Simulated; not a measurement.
# A low-energy model for MoBr2 (1T sheet): bands, U and J

Wanted: the parameters of a Hubbard-Kanamori model for MoBr2 (1T sheet).

Calculated with an electronic-structure code; non-magnetic PBEsol, then constrained RPA, plane waves, PAW.

Report form: the programs' logs are mostly left out.

**1. The structure**

The cell holds 3 atoms: 1 Mo and 2 Br. Cell: a = 3.298 Å, b = 3.298 Å, c = 30.253 Å, α = 90.0°, β = 90.0°, γ = 120.0°. Vacuum lies along c.

The structure was relaxed with PBEsol. The structure was generated from a model, not taken from a measurement. The runs that relaxed it are not among those shown. The program's search for lower electronic states was switched off, so nothing shows that the state found is the lowest. The default PAW set here is soft_2. Its files were made with PBE. The Coulomb interaction is cut off across the vacuum.

**2. PBEsol bands and orbital weights**

This step: DFT, PBEsol, plane waves, PAW.

input.yaml

```yaml
crystal:
  lattice:
    - [0.0, 2.3323613, 2.3323613]
    - [2.3323613, -2.3323613, 0.0]
    - [17.46662, 17.46662, -17.46662]
  atoms:
    - { symbol: Mo, position: [0.0, 0.0, 0.3177617107] }
    - { symbol: Br, position: [0.3333333333, 0.6666666667, 0.3760534113] }
    - { symbol: Br, position: [0.6666666667, 0.3333333333, 0.2594700101] }
  periodic: [true, true, false]
kpoints:
  mp_grid: { grid: [9, 9, 1] }
  band_path:
    path:
      - [0.0, 0.0, 0.0]
      - [0.5, 0.0, 0.0]
      - [0.33333333, 0.33333333, 0.0]
      - [0.0, 0.0, 0.0]
    npoints: 10
hamiltonian:
  xc: pbesol
scf:
  occupations: { method: gaussian, width: 0.08 }
  n_extra_bands: 19
  max_iter: 150
  lower_state_search: "off"
output:
  eigenvalues: true
  forces: true
  stress: true
  fatbands: true
  write_density: true
  write_potential: true
  elf: true
  volumetric_format: npy
```

Command:

```sh
> dft run input.yaml --threads 8 --pin off --max-ram 14745MiB --backend cpu --events-out ev --progress --plain --runs-dir out
```

Elapsed: 4.3 s, on 8 threads of Arm Neoverse V2, shared host; peak memory 0.77 GiB; 28 s of CPU time.

The electronic bands at the labelled points (eV, zero at the Fermi level):

```tsv
point	band 11	band 12	band 13	band 14	band 15	band 16	band 17	band 18
Γ	-2.48	-2.48	-2.08	-0.98	-0.98	1.15	1.15	2.59
halfway	-4.47	-3.40	-2.13	-0.56	0.04	0.90	1.29	4.03
M	-4.96	-3.69	-2.77	0.86	1.01	1.48	2.32	3.41
halfway	-5.22	-4.95	-1.72	0.44	0.75	1.15	2.21	4.66
K	-5.52	-5.52	-0.47	-0.47	0.39	1.65	1.65	4.86
halfway	-4.56	-4.15	-1.43	-1.12	0.44	0.87	1.44	4.40
Γ	-2.48	-2.48	-2.08	-0.98	-0.98	1.15	1.15	2.59
```

Of the projections kept (Mo 4d, Br 4p), the largest for each band there; the rest of the weight can lie on other orbitals:

```tsv
point	band 11	band 12	band 13	band 14	band 15	band 16	band 17	band 18
Γ	Br 4p 0.99	Br 4p 0.99	Mo 4d 0.77	Mo 4d 0.97	Mo 4d 0.97	Mo 4d 0.56	Mo 4d 0.56	Br 4p 0.07
M	Br 4p 0.65	Br 4p 0.98	Mo 4d 0.88	Mo 4d 0.77	Mo 4d 0.99	Mo 4d 0.64	Mo 4d 0.58	Br 4p 0.01
K	Br 4p 0.75	Br 4p 0.75	Mo 4d 0.79	Mo 4d 0.79	Mo 4d 0.86	Mo 4d 0.63	Mo 4d 0.63	Br 4p 0.08
Γ	Br 4p 0.99	Br 4p 0.99	Mo 4d 0.77	Mo 4d 0.97	Mo 4d 0.97	Mo 4d 0.56	Mo 4d 0.56	Br 4p 0.07
```

Valence density in the ca plane at fractional y = 0.333, with atoms of Br within 0.2 Å of it. It is the smooth field of the valence electrons, not physical close to the nuclei.

Ten even steps from '0' (0.0 e/Å³) to '9' (1.1 e/Å³), each cell a mean:
```
00000000000000000257863222112211000000000000
00000000000000001498895211111000000000000000
00000000000000001594386211000000000000000000
00000000000000001596696211100000000000000000
00000000000000001379984221111110000000000000
00000000000000000134542233223321000000000000
00000000000000000011112355334542100000000000
00000000000000000001112475335652100000000000
00000000000000000012322344333432000000000000
```
Columns run along c (16.0 Å, from fractional 0.02 to 0.55 of the cell), rows up along a (3.3 Å). Atoms in or near the plane, at fractional coordinates: Br at (0.26, 0.67).

Electrostatic potential energy in the ca plane at fractional y = 0.333, with atoms of Br within 0.2 Å of it. With pseudopotentials it is smooth inside the atoms' cores, unlike the true potential.

Values in eV, 5 rows by 16 columns, each cell a mean:
```
  0   0   0   0   0  -1 -14 -32  -8  -4  -3  -2   0   0   0   0
  0   0   0   0   0  -1 -27 -45 -11  -2  -1  -1   0   0   0   0
  0   0   0   0   0  -1 -15 -33  -8  -4  -3  -2   0   0   0   0
  0   0   0   0   0   0  -2  -5 -10 -12  -9  -5   0   0   0   0
  0   0   0   0   0   0  -2  -4 -11 -13  -9  -5   0   0   0   0
```
Columns run along c (16.0 Å, from fractional 0.02 to 0.55 of the cell; values clipped at the 3rd and 97th percentile), rows up along a (3.3 Å). Atoms in or near the plane, at fractional coordinates: Br at (0.26, 0.67).

**3. Constrained RPA: Mo t2g, bands v2 to c1, 6×6×1 mesh, medium accuracy**

Constrained RPA screens the interaction with every transition except those inside the target bands, which a later many-body model would treat itself.

This step: constrained RPA on PBEsol, plane waves, PAW.

input.yaml, the sections that differ from step 2:

```yaml
kpoints:
  mp_grid: { grid: [9, 9, 1] }
output:
  crpa:
    kmesh: [6, 6, 1]
    target_bands: [v2, c1]
    projections: [{ species: Mo, l: d, shell: 4, orbitals: [dxz, dyz, dxy] }]
  local_orbitals:
    kmesh: [12, 12, 1]
    orbitals: [{ species: Mo, l: d, shell: 4, orbitals: [dxz, dyz, dxy] }]
    window: { bands: [v2, c1] }
    seedname: lo
# crystal, hamiltonian, scf: as in step 2
```

Wall time 35 s (8 threads); peak memory 2.5 GiB; 4.2 min of CPU time.

Numbers from this step:

* U: 2.368 eV
* U prime (inter-orbital): 1.868 eV
* J: 0.2284 eV
* bare V: 9.925 eV
* bare J: 0.3473 eV
* stated bound on U: 0.004575 eV
* U over bare V: 0.2386
* electrons in the window: 4.000
* head of the constrained inverse dielectric matrix: 0.5594
* least eigenvalue of the projection's overlap: 0.4431
* target functions: 3
* bands in the sums: 30
* r.m.s. miss of the model bands: 0.005017 eV
* width of the target bands: 3.786 eV
* weight of the projected orbitals in the window: 0.8228

On the Mo t2g shell, screening brings the on-site interaction from 9.9 eV down to U = 2.37 eV.

Kanamori averages over each shell's functions. Crpa shells, by row:

```tsv
site	element	shell	orbitals	U (eV)	U' (eV)	J (eV)	bare V (eV)	bare V' (eV)	bare J (eV)	bound on U (eV)
1	Mo	4D	3	2.368	1.868	0.2284	9.925	9.178	0.3473	0.004575
```

Density-density elements U_iijj, eV. U matrix, by row:

```tsv
orbital	Mo1 dxz	Mo1 dyz	Mo1 dxy
Mo1 dxz	2.368	1.868	1.868
Mo1 dyz	1.868	2.368	1.868
Mo1 dxy	1.868	1.868	2.368
```

Exchange elements U_ijji, eV. J matrix, by row:

```tsv
orbital	Mo1 dxz	Mo1 dyz	Mo1 dxy
Mo1 dxz	-	0.228	0.228
Mo1 dyz	0.228	-	0.228
Mo1 dxy	0.228	0.228	-
```

Projected local orbitals of the target window. Electronic bands along the path, in eV, zero at the Fermi level; # counts the bands kept:

```tsv
point	#1	#2	#3
Γ	-2.08	-0.98	-0.98
halfway	-2.13	-0.56	0.04
M	-2.77	0.86	1.01
halfway	-1.72	0.44	0.75
K	-0.47	-0.47	0.39
halfway	-1.43	-1.12	0.44
Γ	-2.08	-0.98	-0.98
```

The same for Kohn-Sham, solved directly:

```tsv
point	#1	#2	#3
Γ	-2.08	-0.98	-0.98
M	-2.77	0.86	1.01
K	-0.47	-0.47	0.39
Γ	-2.08	-0.98	-0.98
```

Onsite levels, by row:

```tsv
orbital	level less Fermi level (eV)
Mo1 dxz	-0.563
Mo1 dyz	-0.563
Mo1 dxy	-0.563
```

Largest distinct elements between sites. Hoppings, by row:

```tsv
from	to	cell	distance (Å)	t (eV)
Mo1 dxy	Mo1 dxy	0 1 0	3.298	-0.6991
Mo1 dxz	Mo1 dxz	0 -1 0	3.298	0.1589
Mo1 dyz	Mo1 dxy	-1 -1 0	3.298	0.0953
Mo1 dyz	Mo1 dxy	0 -1 0	3.298	0.0563
Mo1 dxz	Mo1 dxz	3 3 0	9.895	-0.0292
Mo1 dxy	Mo1 dxz	-1 1 0	5.713	-0.0261
Mo1 dxz	Mo1 dyz	0 2 0	6.597	-0.0159
Mo1 dyz	Mo1 dyz	4 0 0	13.19	-0.0156
Mo1 dyz	Mo1 dyz	-3 -2 0	8.727	-0.0125
Mo1 dyz	Mo1 dyz	0 2 0	6.597	0.0118
Mo1 dxy	Mo1 dxz	2 3 0	8.727	0.0111
Mo1 dxy	Mo1 dxy	4 2 0	11.43	-0.0109
```

**4. Constrained RPA: Mo d, bands v2 to c3, 6×6×1 mesh, medium accuracy**

input.yaml, the sections that differ from step 3:

```yaml
output:
  crpa:
    kmesh: [6, 6, 1]
    target_bands: [v2, c3]
    projections: [{ species: Mo, l: d, shell: 4 }]
  local_orbitals:
    kmesh: [12, 12, 1]
    orbitals: [{ species: Mo, l: d, shell: 4 }]
    window: { bands: [v2, c3] }
    seedname: lo
# crystal, kpoints, hamiltonian, scf: as in step 3
```

It took 57 s on 8 threads; peak memory 2.6 GiB; 7 min of CPU time.

Numbers from this step:

```yaml
u: 3.420 eV
u_prime_inter_orbital: 2.866 eV
j: 0.2555 eV
bare_v: 10.65 eV
bare_j: 0.3526 eV
stated_bound_on_u: 0.008086 eV
u_over_bare_v: 0.3211
electrons_in_the_window: 4.000
head_of_the_constrained_inverse_dielectric_matrix: 0.6558
least_eigenvalue_of_the_projection_s_overlap: 0.5413
target_functions: 5
bands_in_the_sums: 34
r_m_s_miss_of_the_model_bands: 0.003775 eV
width_of_the_target_bands: 5.089 eV
weight_of_the_projected_orbitals_in_the_window: 0.7447
```

On the Mo d shell, screening brings the on-site interaction from 10.6 eV down to U = 3.42 eV.

Kanamori averages over each shell's functions. Crpa shells, by row:

```tsv
site	element	shell	orbitals	U (eV)	U' (eV)	J (eV)	bare V (eV)	bare V' (eV)	bare J (eV)	bound on U (eV)
1	Mo	4D	5	3.42	2.866	0.2555	10.65	9.857	0.3526	0.008086
```

Density-density elements U_iijj, eV. U matrix, by row:

```tsv
orbital	Mo1 dz2	Mo1 dxz	Mo1 dyz	Mo1 dx2-y2	Mo1 dxy
Mo1 dz2	3.229	2.933	2.933	2.649	2.741
Mo1 dxz	2.933	3.547	2.933	2.805	2.933
Mo1 dyz	2.933	2.933	3.547	2.805	2.933
Mo1 dx2-y2	2.649	2.805	2.805	3.229	2.997
Mo1 dxy	2.741	2.933	2.933	2.997	3.547
```

Exchange elements U_ijji, eV. J matrix, by row:

```tsv
orbital	Mo1 dz2	Mo1 dxz	Mo1 dyz	Mo1 dx2-y2	Mo1 dxy
Mo1 dz2	-	0.205	0.205	0.29	0.284
Mo1 dxz	0.205	-	0.292	0.258	0.292
Mo1 dyz	0.205	0.292	-	0.258	0.292
Mo1 dx2-y2	0.29	0.258	0.258	-	0.178
Mo1 dxy	0.284	0.292	0.292	0.178	-
```

Projected local orbitals of the target window. Electronic bands along the path, in eV, zero at the Fermi level; # counts the bands kept:

```tsv
point	#1	#2	#3	#4	#5
Γ	-2.08	-0.98	-0.98	1.15	1.15
halfway	-2.13	-0.56	0.04	0.90	1.29
M	-2.77	0.86	1.01	1.48	2.32
halfway	-1.72	0.44	0.75	1.15	2.21
K	-0.47	-0.47	0.39	1.65	1.65
halfway	-1.43	-1.12	0.44	0.87	1.44
Γ	-2.08	-0.98	-0.98	1.15	1.15
```

The same for Kohn-Sham, solved directly:

```tsv
point	#1	#2	#3	#4	#5
Γ	-2.08	-0.98	-0.98	1.15	1.15
M	-2.77	0.86	1.01	1.48	2.32
K	-0.47	-0.47	0.39	1.65	1.65
Γ	-2.08	-0.98	-0.98	1.15	1.15
```

Onsite levels, by row:

```tsv
orbital	level less Fermi level (eV)
Mo1 dz2	1.346
Mo1 dxz	-0.5177
Mo1 dyz	-0.5177
Mo1 dx2-y2	1.346
Mo1 dxy	-0.5177
```

Largest distinct elements between sites. Hoppings, by row:

```tsv
from	to	cell	distance (Å)	t (eV)
Mo1 dyz	Mo1 dyz	1 0 0	3.298	-0.7103
Mo1 dx2-y2	Mo1 dx2-y2	0 1 0	3.298	-0.2124
Mo1 dz2	Mo1 dz2	-1 0 0	3.298	-0.1594
Mo1 dx2-y2	Mo1 dx2-y2	0 -2 0	6.597	0.1411
Mo1 dz2	Mo1 dxy	2 1 0	5.713	0.0988
Mo1 dz2	Mo1 dz2	2 2 0	6.597	0.0955
Mo1 dz2	Mo1 dx2-y2	-1 -1 0	3.298	0.0918
Mo1 dyz	Mo1 dxz	0 1 0	3.298	-0.0908
Mo1 dyz	Mo1 dx2-y2	1 2 0	5.713	-0.0856
Mo1 dz2	Mo1 dx2-y2	2 2 0	6.597	-0.079
Mo1 dz2	Mo1 dxy	0 -2 0	6.597	0.0696
Mo1 dxz	Mo1 dxy	1 1 0	3.298	0.0622
```

**5. Constrained RPA: Mo t2g + anion p, bands v8 to c1, 6×6×1 mesh, medium accuracy**

input.yaml, the sections that differ from step 4:

```yaml
output:
  crpa:
    kmesh: [6, 6, 1]
    target_bands: [v8, c1]
    projections:
      - { species: Mo, l: d, shell: 4, orbitals: [dxz, dyz, dxy] }
      - { species: Br, l: p, shell: 4 }
  local_orbitals:
    kmesh: [12, 12, 1]
    orbitals:
      - { species: Mo, l: d, shell: 4, orbitals: [dxz, dyz, dxy] }
      - { species: Br, l: p, shell: 4 }
    window: { bands: [v8, c1] }
    seedname: lo
# crystal, kpoints, hamiltonian, scf: as in step 4
```

Wall time 2.1 min (8 threads); peak memory 2.7 GiB; 15 min of CPU time.

Numbers from this step:

```
U                                                 : 2.800 eV
U prime (inter-orbital)                           : 2.173 eV
J                                                 : 0.2893 eV
bare V                                            : 11.58 eV
bare J                                            : 0.4374 eV
stated bound on U                                 : 0.004388 eV
U over bare V                                     : 0.2417
electrons in the window                           : 16
head of the constrained inverse dielectric matrix : 0.5743
least eigenvalue of the projection's overlap      : 0.4526
target functions                                  : 9
bands in the sums                                 : 30
r.m.s. miss of the model bands                    : 0.007708 eV
width of the target bands                         : 9.068 eV
weight of the projected orbitals in the window    : 0.9600
```

On the Mo t2g shell, screening brings the on-site interaction from 11.6 eV down to U = 2.80 eV.

Kanamori averages over each shell's functions. Crpa shells, by row:

```tsv
site	element	shell	orbitals	U (eV)	U' (eV)	J (eV)	bare V (eV)	bare V' (eV)	bare J (eV)	bound on U (eV)
1	Mo	4D	3	2.8	2.173	0.2893	11.58	10.67	0.4374	0.004388
2	Br	4P	3	4.028	3.126	0.3766	11.7	10.24	0.5957	0.007676
3	Br	4P	3	4.028	3.126	0.3766	11.7	10.24	0.5957	0.007676
```

Projected local orbitals of the target window. Electronic bands along the path, in eV, zero at the Fermi level; # counts the bands kept:

```tsv
point	#5	#6	#7	#8	#9
Γ	-2.48	-2.48	-2.08	-0.98	-0.98
halfway	-4.47	-3.40	-2.13	-0.56	0.04
M	-4.96	-3.69	-2.77	0.86	1.01
halfway	-5.22	-4.95	-1.72	0.44	0.75
K	-5.52	-5.52	-0.47	-0.47	0.39
halfway	-4.56	-4.15	-1.43	-1.12	0.44
Γ	-2.48	-2.48	-2.08	-0.98	-0.98
```

The same for Kohn-Sham, solved directly:

```tsv
point	#5	#6	#7	#8	#9
Γ	-2.48	-2.48	-2.08	-0.98	-0.98
M	-4.96	-3.69	-2.77	0.86	1.01
K	-5.52	-5.52	-0.47	-0.47	0.39
Γ	-2.48	-2.48	-2.08	-0.98	-0.98
```

**6. Constrained RPA: Mo d + anion p, bands v8 to c3, 6×6×1 mesh, medium accuracy**

input.yaml, the sections that differ from step 5:

```yaml
output:
  crpa:
    kmesh: [6, 6, 1]
    target_bands: [v8, c3]
    projections: [{ species: Mo, l: d, shell: 4 }, { species: Br, l: p, shell: 4 }]
  local_orbitals:
    kmesh: [12, 12, 1]
    orbitals: [{ species: Mo, l: d, shell: 4 }, { species: Br, l: p, shell: 4 }]
    window: { bands: [v8, c3] }
    seedname: lo
# crystal, kpoints, hamiltonian, scf: as in step 5
```

Run time: 2.8 min. Hardware: 8 threads; peak memory 3 GiB.

This step gave:

- U: 5.785 eV
- U prime (inter-orbital): 5.021 eV
- J: 0.3679 eV
- bare V: 13.27 eV
- bare J: 0.4898 eV
- stated bound on U: 0.01825 eV
- U over bare V: 0.4359
- electrons in the window: 16.00
- head of the constrained inverse dielectric matrix: 0.7723
- least eigenvalue of the projection's overlap: 0.7195
- target functions: 11
- bands in the sums: 34
- r.m.s. miss of the model bands: 7.50e-4 eV
- width of the target bands: 10.37 eV
- weight of the projected orbitals in the window: 0.9532

On the Mo d shell, screening brings the on-site interaction from 13.3 eV down to U = 5.79 eV.

Kanamori averages over each shell's functions. Crpa shells, by row:

```tsv
site	element	shell	orbitals	U (eV)	U' (eV)	J (eV)	bare V (eV)	bare V' (eV)	bare J (eV)	bound on U (eV)
1	Mo	4D	5	5.785	5.021	0.3679	13.27	12.26	0.4898	0.01825
2	Br	4P	3	6.171	5.229	0.4586	12.32	10.91	0.6863	0.01639
3	Br	4P	3	6.171	5.229	0.4586	12.32	10.91	0.6863	0.01639
```

Density-density elements U_iijj, eV. U matrix, by row:

```tsv
orbital	Mo1 dz2	Mo1 dxz	Mo1 dyz	Mo1 dx2-y2	Mo1 dxy	Br2 pz	Br2 px	Br2 py	Br3 pz	Br3 px	Br3 py
Mo1 dz2	6.055	5.187	5.187	5.103	4.917	2.598	2.799	2.588	3.066	2.772	2.772
Mo1 dxz	5.187	5.606	4.84	5.007	4.84	2.707	2.922	2.666	2.922	2.707	2.666
Mo1 dyz	5.187	4.84	5.606	5.007	4.84	2.52	2.689	2.52	2.922	2.666	2.707
Mo1 dx2-y2	5.103	5.007	5.007	6.055	5.277	2.707	2.977	2.718	2.71	2.533	2.533
Mo1 dxy	4.917	4.84	4.84	5.277	5.606	2.666	2.922	2.707	2.689	2.52	2.52
Br2 pz	2.598	2.707	2.52	2.707	2.666	6.171	5.229	5.229	2.132	2.143	2.092
Br2 px	2.799	2.922	2.689	2.977	2.922	5.229	6.171	5.229	2.143	2.132	2.092
Br2 py	2.588	2.666	2.52	2.718	2.707	5.229	5.229	6.171	2.092	2.092	2.056
Br3 pz	3.066	2.922	2.922	2.71	2.689	2.132	2.143	2.092	6.171	5.229	5.229
Br3 px	2.772	2.707	2.666	2.533	2.52	2.143	2.132	2.092	5.229	6.171	5.229
Br3 py	2.772	2.666	2.707	2.533	2.52	2.092	2.092	2.056	5.229	5.229	6.171
```

Exchange elements U_ijji, eV. J matrix, by row:

```tsv
orbital	Mo1 dz2	Mo1 dxz	Mo1 dyz	Mo1 dx2-y2	Mo1 dxy	Br2 pz	Br2 px	Br2 py	Br3 pz	Br3 px	Br3 py
Mo1 dz2	-	0.308	0.308	0.476	0.434	0.011	0.039	0.011	0.111	0.036	0.036
Mo1 dxz	0.308	-	0.368	0.392	0.368	0.035	0.065	0.008	0.065	0.035	0.008
Mo1 dyz	0.308	0.368	-	0.392	0.368	0.004	0.017	0.004	0.065	0.008	0.035
Mo1 dx2-y2	0.476	0.392	0.392	-	0.266	0.027	0.087	0.028	0.015	0.003	0.003
Mo1 dxy	0.434	0.368	0.368	0.266	-	0.008	0.065	0.035	0.017	0.004	0.004
Br2 pz	0.011	0.035	0.004	0.027	0.008	-	0.459	0.459	0.003	0.004	0.001
Br2 px	0.039	0.065	0.017	0.087	0.065	0.459	-	0.459	0.004	0.003	0.001
Br2 py	0.011	0.008	0.004	0.028	0.035	0.459	0.459	-	0.001	0.001	0
Br3 pz	0.111	0.065	0.065	0.015	0.017	0.003	0.004	0.001	-	0.459	0.459
Br3 px	0.036	0.035	0.008	0.003	0.004	0.004	0.003	0.001	0.459	-	0.459
Br3 py	0.036	0.008	0.035	0.003	0.004	0.001	0.001	0	0.459	0.459	-
```

Projected local orbitals of the target window. The electronic bands at the labelled points (eV, zero at the Fermi level; # counts the bands kept):

```tsv
point	#5	#6	#7	#8	#9	#10	#11
Γ	-2.48	-2.48	-2.08	-0.98	-0.98	1.15	1.15
halfway	-4.47	-3.40	-2.13	-0.56	0.04	0.90	1.29
M	-4.96	-3.69	-2.77	0.86	1.01	1.48	2.32
halfway	-5.22	-4.95	-1.72	0.44	0.75	1.15	2.21
K	-5.52	-5.52	-0.47	-0.47	0.39	1.65	1.65
halfway	-4.56	-4.15	-1.43	-1.12	0.44	0.87	1.44
Γ	-2.48	-2.48	-2.08	-0.98	-0.98	1.15	1.15
```

The same for Kohn-Sham, solved directly:

```tsv
point	#5	#6	#7	#8	#9	#10	#11
Γ	-2.48	-2.48	-2.08	-0.98	-0.98	1.15	1.15
M	-4.96	-3.69	-2.77	0.86	1.01	1.48	2.32
K	-5.52	-5.52	-0.47	-0.47	0.39	1.65	1.65
Γ	-2.48	-2.48	-2.08	-0.98	-0.98	1.15	1.15
```

**7. The windows together**

Times are wall times on 8 threads of Arm Neoverse V2, shared host, good to a factor of about two.

```tsv
target	bands	functions	width (eV)	bare V (eV)	U (eV)	U′ (eV)	J (eV)	U/V	time
Mo t2g	v2–c1	3	3.79	9.93	2.37	1.87	0.23	0.24	35 s
Mo d	v2–c3	5	5.09	10.65	3.42	2.87	0.26	0.32	57 s
Mo t2g + anion p	v8–c1	9	9.07	11.58	2.80	2.17	0.29	0.24	2.1 min
Mo d + anion p	v8–c3	11	10.37	13.27	5.79	5.02	0.37	0.44	2.8 min
```

**8. Summary of results**

```yaml
mo_t2g: U 2.37 eV, U′ 1.87 eV, J 0.23 eV, bare V 9.9 eV
mo_d: U 3.42 eV, U′ 2.87 eV, J 0.26 eV, bare V 10.6 eV
mo_t2g_anion_p: U 2.80 eV, U′ 2.17 eV, J 0.29 eV, bare V 11.6 eV
mo_d_anion_p: U 5.79 eV, U′ 5.02 eV, J 0.37 eV, bare V 13.3 eV
method: constrained RPA on non-magnetic PBEsol, 6×6×1 mesh, static; search for lower states off
```

**Reading.** For Mo t2g, screening cuts the on-site interaction from 9.93 eV to 2.37 eV. U − 2J differs from U′ by +0.04 eV, so the Kanamori relation holds well. U is 0.63 times the width of the target bands. With the window Mo d U becomes 3.42 eV and the bare V 10.65 eV, so U/V goes from 0.24 to 0.32. With the window Mo t2g + anion p U becomes 2.80 eV and the bare V 11.58 eV, so U/V goes from 0.24 to 0.24; the change follows the shape of the functions more than the screening. The parent state is non-magnetic and the interaction static (zero frequency); U depends on the window and the orbitals, so it belongs to this model alone. The bands cross the Fermi level under this constraint, which need not be the crystal's state: magnetic order, correlation or a lattice distortion may open a gap. A window that holds the anion p bands defines a model with explicit ligands; its U belongs to that model and is not the U of DFT+U.

[Paths, hosts, dates, memory and timing lines, banners, echoed tables and standing remarks are left out of the program output.]

[Logs are printed without paths, hosts, clocks, repeated set-up lines and the standing remarks that a program may print on its own settings, such as how far it seeks lower states.]

[Runs of the session that timed out or met a known fault of the program may be left out.]

[Hosts, paths, dates, database ids (printed as entryN), source tags and the programs' standing remarks are cut or masked in the printed files.]
